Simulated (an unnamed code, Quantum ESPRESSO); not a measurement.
# AlN (001), rock salt: biaxial strain and the free axis

A thin film takes the in-plane lattice of its substrate and is free along the normal. How do the free axis and the stress follow the misfit? The strained cell has c along the film normal; unstrained it is a = 2.8627 Å, b = 2.8627 Å, c = 4.0485 Å, α = 90.00°, β = 90.00°, γ = 90.00°, with 4 atoms. The symmetry of the cell is held, so distortions that would lower it, which this phase may prefer, aren't tested.

Calculated with Quantum ESPRESSO 7.5, PBEsol, GBRV 1.5 ultrasoft potentials, cutoff 680 eV, Fermi–Dirac smearing 0.02 eV, k-mesh 10×10×7, no spin polarisation, no spin-orbit coupling.

Relaxed positions at 0 %:

```csv
atom,x,y,z
Al,0.0000,0.0000,0.0000
Al,0.5000,0.5000,0.5000
N,0.0000,0.0000,0.5000
N,0.5000,0.5000,0.0000
```

```
ε∥ (%)   a (Å)   c (Å)  ε⊥ (%)  σ (GPa, tension positive)
    −3  2.7768  4.1465   2.422                     −18.02
    −1  2.8341  4.0793   0.760                      −5.29
     0  2.8627  4.0485   0.000                       0.00
     1  2.8913  4.0194  −0.720                       4.66
     2  2.9200  3.9918  −1.399                       8.74
     3  2.9486  3.9659  −2.041                      12.32
```

**Question.** Fit both responses and give the free strain and the stress at −2 %, a row left out above.

Least squares with y = y0 + y1 ε + y2 ε² (ε in %) gives ε⊥ = 0.000 + (−0.7432) ε + (0.0213) ε² and σ = −0.01 + (5.042) ε + (−0.317) ε² GPa. The linear terms put the ratio of free to applied strain at −0.743 and the biaxial modulus at 504 GPa.

At −2 % the free strain comes out as 1.571 %. The run itself gives 1.565 %, so the estimate misses by 0.006 %; the fitted rows themselves lie up to 0.004 % off the law.

The stress comes out as −11.36 GPa. The run itself gives −11.27 GPa, so the estimate misses by 0.09 GPa; the fitted rows themselves lie up to 0.08 GPa off the law.

For a cubic crystal strained in (001), ε⊥/ε∥ = −R with R = 2C12/C11, the modulus is C11 + C12 − 2C12²/C11 = C11(1 + R/2 − R²/2), so C11 = 460 GPa and C12 = 171 GPa.

The negative ε² term means that the crystal stiffens in compression and softens in tension.

The same fit over all rows at other levels or in other programs gives the strain ratio = −0.712 with PBEsol (Quantum ESPRESSO, PseudoDojo), −0.723 with LDA (Quantum ESPRESSO, GBRV) and −0.745 with PBEsol (unnamed code).

Wall times in the study that this comes from, which may hold more runs than are used here (AlN), on shared hosts:

| program | run | level | atoms | k-mesh | cutoff | hardware | runs | wall time |
| --- | --- | --- | --- | --- | --- | --- | --- | --- |
| unnamed code | cell relaxation | PBEsol | 2 | 12×12×12 | 600 eV | 8 threads of Arm Neoverse N1 | 1 | 2 s |
| unnamed code | cell relaxation and bands | PBEsol | 4 | 10×10×7 | 600 eV | 8 threads of Arm Neoverse N1 | 7 | 3.1 to 5.1 s each |

[Logs are printed without paths, hosts, clocks, repeated set-up lines and the standing remarks that a program may print on its own settings, such as how far it seeks lower states.]
